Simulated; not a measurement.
**Phonons of PbSe (Clausthalite, Fm-3m) against volume**

Aim: how do the optical modes of PbSe (Clausthalite, Fm-3m) move with volume?

Calculated with an electronic-structure code; DFT LDA, scalar-relativistic, plane waves, PAW; PAW set soft_1.

## Step 1: Set-up

It takes space group Fm-3m (No. 225, cubic). The conventional cell has a = 6.121 Å, b = 6.121 Å, c = 6.121 Å, α = 90.00°, β = 90.00°, γ = 90.00°. Se has 6 Pb at 3.06 Å nearest. Nearest to Pb lie 6 Se at 3.06 Å. Farther neighbours and most contacts between anions are not listed.

Structure file:

```cif
data_structure
_symmetry_space_group_name_H-M 'P 1'
_symmetry_Int_Tables_number 1
_cell_length_a 4.3284
_cell_length_b 4.3284
_cell_length_c 4.3284
_cell_angle_alpha 60.000
_cell_angle_beta 60.000
_cell_angle_gamma 60.000
_cell_volume 57.34
loop_
_atom_site_label
_atom_site_type_symbol
_atom_site_fract_x
_atom_site_fract_y
_atom_site_fract_z
_atom_site_occupancy
Se1 Se 0.50000 0.50000 0.50000 1
Pb2 Pb 0.00000 0.00000 0.00000 1
```

## Step 2: Bringing the structure to rest

Harmonic phonons are second derivatives at a point where the forces vanish, and they are wanted at zero stress, so atoms and cell are relaxed first.

Contents of input.yaml:

```yaml
crystal:
  lattice:
    - [0.0, 3.06065, 3.06065]
    - [3.06065, 0.0, 3.06065]
    - [3.06065, 3.06065, 0.0]
  atoms:
    - { symbol: Se, position: [0.5, 0.5, 0.5] }
    - { symbol: Pb, position: [0.0, 0.0, 0.0] }
kpoints:
  mp_grid: { grid: [10, 10, 10] }
hamiltonian:
  xc: lda
  pseudopotentials: { kind: paw, paw: { folder: soft_1 }, xc_functional: pbe }
scf:
  occupations: { method: gaussian, width: 0.01 }
output:
  forces: true
  stress: true
  eigenvalues: true
  write_density: true
  write_potential: true
  elf: true
  volumetric_format: npy
relax:
  adjacent_minimum: "off"
  f_tol: 0.005
  max_steps: 80
  cell: { stress_tol: 0.05 }
```

Started as:

```console
$ dft run input.yaml --threads 4 --pin off --max-ram 10240MiB --backend cpu --events-out ev --progress --plain --runs-dir out
```

Numbers of over 12 decimals in the logs are rounded to 6 here.

The program printed:

```text
Engine: dft, x86_64-unknown-linux-gnu
Pseudopotentials: kind: paw
Pseudopotential: Se, paw, valence charge 16, recommended cutoff 420 eV (normal), soft_1/Se.paw
Pseudopotential: Pb, paw, valence charge 14, recommended cutoff 420 eV (normal), soft_1/Pb.paw
Functional definition: SPW92
  exchange = slater_x
  correlation = pw_c
Crystal: 2 atoms, lattice volume = 57.342 Å³
Basis set: ecut = 420 eV, 1139 PW (Γ)
Bands: 19, of which v1, the nominal top of the filled ones, is band 15 counted from 1 (14 counted from 0)
Symmetry: 48 space group operations
Space group: Fm-3m (ITA 225), of the structure as read, at distance tolerance 3.9e-5 Å
k-points: 47 of 1000
Non-local potential: Se, projectors of the file, l = 0: 2, l = 1: 2, l = 2: 3, l = 3: 1
Non-local potential: Pb, projectors of the file, l = 0: 2, l = 1: 2, l = 2: 2, l = 3: 1
PAW form: soft (Blöchl's): semilocal exchange-correlation on the pseudo side does not see the compensation charge
PAW frozen core: Se, regenerated for the run's functional, and the local potential with it (the file was generated under x = pbe(κ = 0.804, μ = 0.219515), c = pbe(β = 0.066725))
PAW frozen core: Pb, regenerated for the run's functional, and the local potential with it (the file was generated under x = pbe(κ = 0.804, μ = 0.219515), c = pbe(β = 0.066725))
PAW one-centre angular grid: Se, 590 points (default); XC on 64 Gauss nodes
PAW one-centre angular grid: Pb, 590 points (default); XC on 64 Gauss nodes
Initial density: superposition of atomic densities (chi_scale 0.1, normalization cell, long waves kept (reshape's long-wave potential 0.00 eV rms))
Initial wavefunctions: pseudopotential atomic-orbital guess
Functional: x = slater, c = lda
SCF iter   1: F=—  HF=-16988.541380 eV  |F-HF|=—  |Δ(HF+E_count)|=         —  Δρ=2.02e-2  dr2=3.73e-1  ethr=3.10e-3  ⟨swp⟩=6.9  Hψ=4477  notcnv=0
preconditioner: auto → none  [insulator: Δε(μ)=0.396 eV  Ē_g=15.143 eV  σ=0.010 eV  W_gap=1.00  n_scr=14 (ndim 8)  ℏωp=21.9 eV  f_vac=0.000  D(μ)=0.00/eV (n_scr^D=0)  ε∞_Penn≈3.1]
SCF iter   2: F=—  HF=-16988.459045 eV  |F-HF|=—  |Δ(HF+E_count)|=   8.23e-2  Δρ=9.71e-3  dr2=8.27e-2  ethr=1.24e-3  ⟨swp⟩=2.0  Hψ=1438  notcnv=0
SCF iter   3: F=—  HF=-16988.437164 eV  |F-HF|=—  |Δ(HF+E_count)|=   2.19e-2  Δρ=9.03e-4  dr2=3.10e-4  ethr=2.76e-4  ⟨swp⟩=2.5  Hψ=1255  notcnv=0
SCF iter   4: F=—  HF=-16988.436968 eV  |F-HF|=—  |Δ(HF+E_count)|=   1.96e-4  Δρ=2.96e-4  dr2=1.93e-5  ethr=1.03e-6  ⟨swp⟩=2.0  Hψ=2034  notcnv=0
SCF iter   5: F=—  HF=-16988.436966 eV  |F-HF|=—  |Δ(HF+E_count)|=   2.08e-6  Δρ=8.78e-5  dr2=2.52e-6  ethr=6.45e-8  ⟨swp⟩=2.0  Hψ=1598  notcnv=0
SCF iter   6: F=-16988.436965 eV  HF=-16988.436965 eV  |F-HF|=2.28e-8  |Δ(HF+E_count)|=   4.07e-7  Δρ=1.97e-5  dr2=6.30e-8  ethr=3.33e-10  ⟨swp⟩=8.0  Hψ=6546  notcnv=0
SCF 1 converged in 6 iterations: F = -16988.436965 eV  dr2 = 6.30e-8
  greatest PAW one-centre occupation: 1.000 electrons in one spin orbital (limit 2), on the Se atom at site 0 (counted from 0), in its partial waves of l = 2
relax step   1: F+E_penalty+E_count = -16988.43696518 eV  Δ(F+E_penalty+E_count) = +0.000e0 eV  max|allowed force component| = 3.147e-30 eV/Å  Δτ_max = 0.0000 Å  P = -2.100 GPa  Ω = 57.342 Å³  (6 SCF iters, dr2 threshold 1.00e-7 eV, accepted)
Crystal: 2 atoms, lattice volume = 53.999 Å³
Basis set: ecut = 420 eV, 1067 PW (Γ)
Initial density: handed on by an earlier stage of this run
Initial wavefunctions: those handed on with the density
iter 1 solved again at ethr=4.56e-6 eV; its pass at ethr=3.10e-3 eV (dr2=1.37e-3 eV) is discarded
SCF iter   1: F=—  HF=-16988.448494 eV  |F-HF|=—  |Δ(HF+E_count)|=         —  Δρ=1.33e-3  dr2=1.29e-3  ethr=4.56e-6  ⟨swp⟩=2.5  Hψ=6012  notcnv=0
preconditioner: auto → none  [insulator: Δε(μ)=0.017 eV  Ē_g=15.415 eV  σ=0.010 eV  W_gap=0.77  n_scr=14 (ndim 8)  ℏωp=22.6 eV  f_vac=0.009  D(μ)=0.44/eV (n_scr^D=0)  ε∞_Penn≈3.1]
SCF iter   2: F=—  HF=-16988.448201 eV  |F-HF|=—  |Δ(HF+E_count)|=   2.93e-4  Δρ=6.54e-4  dr2=2.88e-4  ethr=4.31e-6  ⟨swp⟩=2.0  Hψ=1108  notcnv=0
SCF iter   3: F=—  HF=-16988.448139 eV  |F-HF|=—  |Δ(HF+E_count)|=   6.23e-5  Δρ=9.21e-5  dr2=2.66e-6  ethr=9.59e-7  ⟨swp⟩=2.0  Hψ=1265  notcnv=0
SCF iter   4: F=—  HF=-16988.448138 eV  |F-HF|=—  |Δ(HF+E_count)|=   1.22e-6  Δρ=3.11e-5  dr2=1.71e-7  ethr=8.88e-9  ⟨swp⟩=2.0  Hψ=1598  notcnv=0
iter 5 did not close the SCF: its close was put off for the readings that it lacked (scf_convergence_deferred on its scf_iter line)
SCF iter   5: F=-16988.448138 eV  HF=-16988.448138 eV  |F-HF|=3.81e-9  |Δ(HF+E_count)|=   2.05e-8  Δρ=3.08e-6  dr2=2.77e-9  ethr=5.71e-10  ⟨swp⟩=2.0  Hψ=1593  notcnv=0
SCF iter   6: F=-16988.448138 eV  HF=-16988.448138 eV  |F-HF|=2.55e-10  |Δ(HF+E_count)|=   2.04e-9  Δρ=8.14e-7  dr2=3.63e-10  ethr=9.25e-12  ⟨swp⟩=5.0  Hψ=4936  notcnv=0
SCF 2 converged in 6 iterations: F = -16988.448138 eV  dr2 = 3.63e-10
relax step   2: F+E_penalty+E_count = -16988.44813767 eV  Δ(F+E_penalty+E_count) = -1.117e-2 eV  max|allowed force component| = 3.123e-30 eV/Å  Δτ_max = 0.0000 Å  P = +1.199 GPa  Ω = 53.999 Å³  energy of the carried Pulay correction = +5.148e-4 eV  (6 SCF iters, dr2 threshold 2.00e-7 eV, accepted)
Crystal: 2 atoms, lattice volume = 55.168 Å³
iter 1 solved again at ethr=8.09e-7 eV; its pass at ethr=3.10e-3 eV (dr2=2.43e-4 eV) is discarded
SCF iter   1: F=—  HF=-16988.452306 eV  |F-HF|=—  |Δ(HF+E_count)|=         —  Δρ=5.00e-4  dr2=1.90e-4  ethr=8.09e-7  ⟨swp⟩=2.5  Hψ=6151  notcnv=0
preconditioner: auto → none  [insulator: Δε(μ)=0.059 eV  Ē_g=15.321 eV  σ=0.010 eV  W_gap=1.00  n_scr=14 (ndim 8)  ℏωp=22.4 eV  f_vac=0.016  D(μ)=0.00/eV (n_scr^D=0)  ε∞_Penn≈3.1]
SCF iter   2: F=—  HF=-16988.452265 eV  |F-HF|=—  |Δ(HF+E_count)|=   4.16e-5  Δρ=2.44e-4  dr2=3.25e-5  ethr=6.34e-7  ⟨swp⟩=2.0  Hψ=1240  notcnv=0
SCF iter   3: F=—  HF=-16988.452261 eV  |F-HF|=—  |Δ(HF+E_count)|=   4.26e-6  Δρ=1.05e-4  dr2=6.91e-6  ethr=1.08e-7  ⟨swp⟩=2.9  Hψ=1590  notcnv=0
SCF iter   4: F=-16988.452260 eV  HF=-16988.452260 eV  |F-HF|=4.04e-10  |Δ(HF+E_count)|=   8.38e-7  Δρ=1.61e-5  dr2=5.73e-8  ethr=6.67e-10  ⟨swp⟩=8.3  Hψ=7057  notcnv=0
SCF 3 converged in 4 iterations: F = -16988.452260 eV  dr2 = 5.73e-8
relax step   3: F+E_penalty+E_count = -16988.45225967 eV  Δ(F+E_penalty+E_count) = -4.122e-3 eV  max|allowed force component| = 2.021e-30 eV/Å  Δτ_max = 0.0000 Å  P = -0.031 GPa  Ω = 55.168 Å³  energy of the carried Pulay correction = +3.297e-4 eV  (4 SCF iters, dr2 threshold 2.00e-7 eV, accepted)
Initial wavefunctions: pseudopotential atomic-orbital guess (no wavefunctions were taken with the density)
iter 1 solved again at ethr=5.82e-8 eV; its pass at ethr=3.10e-3 eV (dr2=1.74e-5 eV) is discarded
SCF iter   1: F=—  HF=-16988.451942 eV  |F-HF|=—  |Δ(HF+E_count)|=         —  Δρ=4.30e-5  dr2=1.65e-7  ethr=5.82e-8  ⟨swp⟩=3.5  Hψ=7317  notcnv=0
preconditioner: auto → none  [insulator: Δε(μ)=0.058 eV  Ē_g=15.325 eV  σ=0.010 eV  W_gap=1.00  n_scr=14 (ndim 8)  ℏωp=22.4 eV  f_vac=0.016  D(μ)=0.00/eV (n_scr^D=0)  ε∞_Penn≈3.1]
SCF iter   2: F=—  HF=-16988.451942 eV  |F-HF|=—  |Δ(HF+E_count)|=   9.97e-8  Δρ=2.13e-5  dr2=3.99e-8  ethr=5.49e-10  ⟨swp⟩=2.0  Hψ=1595  notcnv=0
SCF iter   3: F=—  HF=-16988.451942 eV  |F-HF|=—  |Δ(HF+E_count)|=   3.03e-8  Δρ=4.87e-6  dr2=8.11e-9  ethr=1.33e-10  ⟨swp⟩=2.1  Hψ=1107  notcnv=0
SCF iter   4: F=—  HF=-16988.451942 eV  |F-HF|=—  |Δ(HF+E_count)|=  6.18e-10  Δρ=1.29e-6  dr2=1.03e-9  ethr=2.70e-11  ⟨swp⟩=2.8  Hψ=1532  notcnv=0
SCF iter   5: F=-16988.451942 eV  HF=-16988.451942 eV  |F-HF|=1.46e-11  |Δ(HF+E_count)|=  3.13e-10  Δρ=2.67e-7  dr2=1.83e-11  ethr=1.00e-12  ⟨swp⟩=4.9  Hψ=4870  notcnv=0
SCF 4 converged in 5 iterations: F = -16988.451942 eV  dr2 = 1.83e-11
relax step   4: F+E_penalty+E_count = -16988.45194164 eV  Δ(F+E_penalty+E_count) = +3.180e-4 eV  max|allowed force component| = 6.960e-30 eV/Å  Δτ_max = 0.0000 Å  P = -0.033 GPa  Ω = 55.168 Å³  stress off target by 3.27e-2 GPa  SCF on the basis re-selected at this cell (its energy is not comparable with the rows above)  (5 SCF iters)
basis re-selected at this cell: Δ(F+E_penalty+E_count) = +3.180e-4 eV, ΔP = -0.001 GPa vs the last step (what re-selecting the basis moved, of the pressure what is left beyond the Pulay correction that the steps carried, after the strain that the cell walked since its last selection, with what the two solves' SCF thresholds leave and, on support functions, any second-order correction that the steps lacked; it is no m [...]
SCF converged after 5 iterations
Free energy (F): -16988.451942 eV
Harris-Foulkes:  -16988.451942 eV  (|F-HF|=1.46e-11)
Internal energy: -16988.451942 eV  (E = F + TS)
E sigma→0 (E₀):  -16988.451942 eV
Fermi energy:    9.288012 eV
--- Per-component energies (eV) ---
  E_band       = -423.557698
  E_kinetic    = 404.605410
  E_local      = -3666.318101  (includes V_loc(G=0)·N_el)
  E_nonlocal   = -40.968611
  E_hartree    = 1786.495444
  E_xc         = -290.401986
  E_vxc        = -230.887853  (∫ρ·V_xc dr)
  E_paw        = -12133.242461  (= ΣΔE_a)
  E_vpaw       = -462.978955  (= ΣTr[D̂ρ^β])
  E_aug_tail   = -0.000354  (compensation charges beyond the density's cutoff)
  E_ewald      = -3050.761018
  E_core_change = 2.139736  (= ΣΔE_core)
  E_smearing   = -0.000000  (= −TS)
  E_closure    = 0.000000  (closes the sum)
  Σ components = -16988.451942   (vs F -16988.451942, Δ=0.00e0)
--- Forces (eV/Å), atoms counted from 1 ---
  atom   1  Se    -0.00000000     0.00000000     0.00000000
  atom   2  Pb     0.00000000    -0.00000000     0.00000000
  max |Σ_I F_I| component: 1.40e-29 eV/Å
--- Stress (GPa, compression-positive) ---
       -0.032650      -0.000000      -0.000000
       -0.000000      -0.032650       0.000000
       -0.000000      -0.000000      -0.032650
  P = ⅓ Tr σ = -0.0327 GPa (-0.327 kbar)
--- Band table (eV; the first three rows and the last of 47) ---
  k-point 0: bands = [... 11 lower, 2.8590, 7.2143, 7.2143, 7.2143, 13.9346, 13.9346, 13.9346, 15.6754]
  k-point 1: bands = [... 11 lower, 2.5700, 7.2432, 7.2432, 7.4195, 13.1387, 13.4451, 13.4451, 15.4965]
  k-point 2: bands = [... 11 lower, 1.8774, 7.3292, 7.3292, 7.8706, 11.8747, 12.5163, 12.5163, 15.4695]
  k-point 46: bands = [... 11 lower, 1.0245, 4.4480, 5.0020, 7.9898, 11.4909, 13.7529, 14.5167, 16.2368]
--- Relaxed structure (3 steps of the walk, 3 accepted, 1 SCFs on fresh bases) ---
  F+E_penalty+E_count = -16988.45194164 eV   max|allowed force component| = 6.960e-30 eV/Å   (the final SCF, on the basis selected at the relaxed cell)
  cell:  # Å, volume = 55.1677 Å³
    - [0, 3.021470, 3.021470]
    - [3.021470, 0, 3.021470]
    - [3.021470, 3.021470, 0]
  atoms:
    - { symbol: Se, position: [0.5, 0.5, 0.5] }
    - { symbol: Pb, position: [0, 0, 0] }
```

It took 2 s on 4 threads of INTEL XEON PLATINUM 8581C at 2.30GHz (Emerald Rapids), shared host; peak memory 0.44 GiB; 6.7 s of CPU time.

Step by step:

```csv
step,energy less that of the first step (eV),largest force component (eV/Å),pressure (GPa),volume (Å³)
1,0.0000,0.0000,-2.10,57.34
2,-0.0112,0.0000,1.20,54.00
3,-0.0153,0.0000,-0.03,55.17
4*,-0.0150,0.0000,-0.03,55.17
```

Relaxation steps marked * repeat the geometry before them on a plane-wave basis chosen anew for their cell, so energy and pressure can jump there.

The run keeps the 48 symmetry operations that it works with, so distortions that break them were not tested.

| conventional cell, symmetrised | before | after | change |
| --- | --- | --- | --- |
| a (Å) | 6.121 | 6.043 | -1.3 % |
| b (Å) | 6.121 | 6.043 | -1.3 % |
| c (Å) | 6.121 | 6.043 | -1.3 % |
| volume (Å³/atom) | 28.67 | 27.58 | -3.8 % |

Final coordinates:

```xyz
2
Lattice="0.0000 3.0215 3.0215 3.0215 0.0000 3.0215 3.0215 3.0215 0.0000" Properties=species:S:1:pos:R:3 pbc="T T T"
Se    3.0215    3.0215    3.0215
Pb    0.0000    0.0000    0.0000
```

Numbers from this step:

```yaml
pressure: -0.03265 GPa
volume_per_atom: 27.58 Å³
gap_on_the_k_mesh: 0.05845 eV
```

Valence density in the ac plane of the conventional cell at fractional y = 0.000, with atoms of Se and Pb within 0.2 Å of it. It is the smooth field of the valence electrons, not physical close to the nuclei.

Values in e/Å³, 9 rows by 16 columns, each cell a mean:
```
 5  3  1  0  0  0  1  9 14  3  1  0  0  1  2  4
 1  0  0  0  0  0  0  0  0  0  0  0  0  0  0  1
 0  0  0  0  0  0  0  0  0  0  0  0  0  0  0  0
 5  2  1  0  0  0  1  3  3  2  1  0  0  0  1  3
35  6  1  0  0  1  3  6  7  4  1  0  0  1  2 20
 2  1  0  0  0  0  1  2  2  1  0  0  0  0  1  1
 0  0  0  0  0  0  0  0  0  0  0  0  0  0  0  0
 1  1  0  0  0  0  0  1  1  1  0  0  0  0  1  1
 6  4  1  0  0  0  2 16 27  5  1  0  0  1  2  5
```
Columns run along a (6.0 Å), rows up along c (6.0 Å), edges of the conventional cell, whose origin can differ from the input's. Atoms in or near the plane, at fractional coordinates: Se at (0.50, 0.00), Se at (0.00, 0.50), Pb at (0.00, 0.00), Pb at (0.50, 0.50).

ELF in the ac plane of the conventional cell at fractional y = 0.000, with atoms of Se and Pb within 0.2 Å of it. It is the smooth field of the valence electrons, not physical close to the nuclei.

Values, 9 rows by 16 columns, each cell a mean:
```
0.16 0.32 0.41 0.27 0.37 0.70 0.74 0.53 0.46 0.67 0.76 0.54 0.25 0.35 0.39 0.21
0.35 0.32 0.24 0.14 0.18 0.41 0.58 0.66 0.67 0.63 0.50 0.26 0.12 0.19 0.29 0.34
0.55 0.50 0.38 0.19 0.10 0.16 0.25 0.31 0.32 0.28 0.20 0.11 0.12 0.29 0.45 0.53
0.61 0.72 0.73 0.50 0.23 0.32 0.41 0.31 0.27 0.37 0.39 0.24 0.33 0.67 0.76 0.66
0.21 0.56 0.77 0.58 0.28 0.38 0.34 0.07 0.03 0.21 0.41 0.29 0.41 0.73 0.70 0.33
0.72 0.75 0.70 0.43 0.19 0.29 0.39 0.37 0.35 0.40 0.35 0.21 0.29 0.60 0.74 0.73
0.42 0.37 0.27 0.13 0.08 0.16 0.26 0.32 0.33 0.29 0.21 0.11 0.09 0.21 0.34 0.41
0.38 0.37 0.30 0.17 0.23 0.52 0.69 0.73 0.73 0.71 0.62 0.36 0.16 0.24 0.35 0.38
0.08 0.25 0.41 0.28 0.40 0.72 0.72 0.42 0.31 0.60 0.76 0.57 0.27 0.37 0.37 0.12
```
Columns run along a (6.0 Å), rows up along c (6.0 Å), edges of the conventional cell, whose origin can differ from the input's. Atoms in or near the plane, at fractional coordinates: Se at (0.50, 0.00), Se at (0.00, 0.50), Pb at (0.00, 0.00), Pb at (0.50, 0.50).

Electrostatic potential energy in the ac plane of the conventional cell at fractional y = 0.000, with atoms of Se and Pb within 0.2 Å of it. With pseudopotentials it is smooth inside the atoms' cores, unlike the true potential.

Ten even steps from '_' (-32 eV) to '@' (13 eV), each cell a mean:
```
____::##@@%%++##@@%%++##@@%%++____
__..++%%@@@@##++++++**%%@@@@##::__
==**%%@@@@@@@@##**##%%@@@@@@%%##++
%%%%@@@@@@@@@@@@@@@@@@@@@@@@@@@@%%
@@@@@@@@@@@@@@%%%%%%@@@@@@@@@@@@@@
##%%@@@@@@@@%%**==++##%%@@@@@@%%##
++++##@@@@%%++..____--##@@@@%%**++
@@**++%%@@##::________++%%@@##++%%
@@##++%%@@##..__..____==%%@@**++@@
%%++**@@@@%%--______..**%%@@##++##
++**%%@@@@%%##--..::++%%@@@@@@##++
%%%%@@@@@@@@%%%%####%%@@@@@@@@@@%%
@@@@@@@@@@@@@@@@@@@@@@@@@@@@@@@@@@
##%%@@@@@@@@@@@@%%%%@@@@@@@@@@%%##
..--##@@@@@@%%**++++##@@@@@@%%++::
____--%%@@%%**++##**++%%@@%%**..__
..__..##@@%%++%%@@@@++##@@%%==____
```
Columns run along a (6.0 Å; values clipped at the 3rd and 97th percentile), rows up along c (6.0 Å), edges of the conventional cell, whose origin can differ from the input's. Atoms in or near the plane, at fractional coordinates: Se at (0.50, 0.00), Se at (0.00, 0.50), Pb at (0.00, 0.00), Pb at (0.50, 0.50).

In this step the volume went from 28.67 to 27.58 Å³/atom.

(Part 1 of 3 ends here.)

[Logs are printed without paths, hosts, clocks, repeated set-up lines and the standing remarks that a program may print on its own settings, such as how far it seeks lower states.]

[Hosts, paths, dates, database ids (printed as entryN), source tags and the programs' standing remarks are cut or masked in the printed files.]
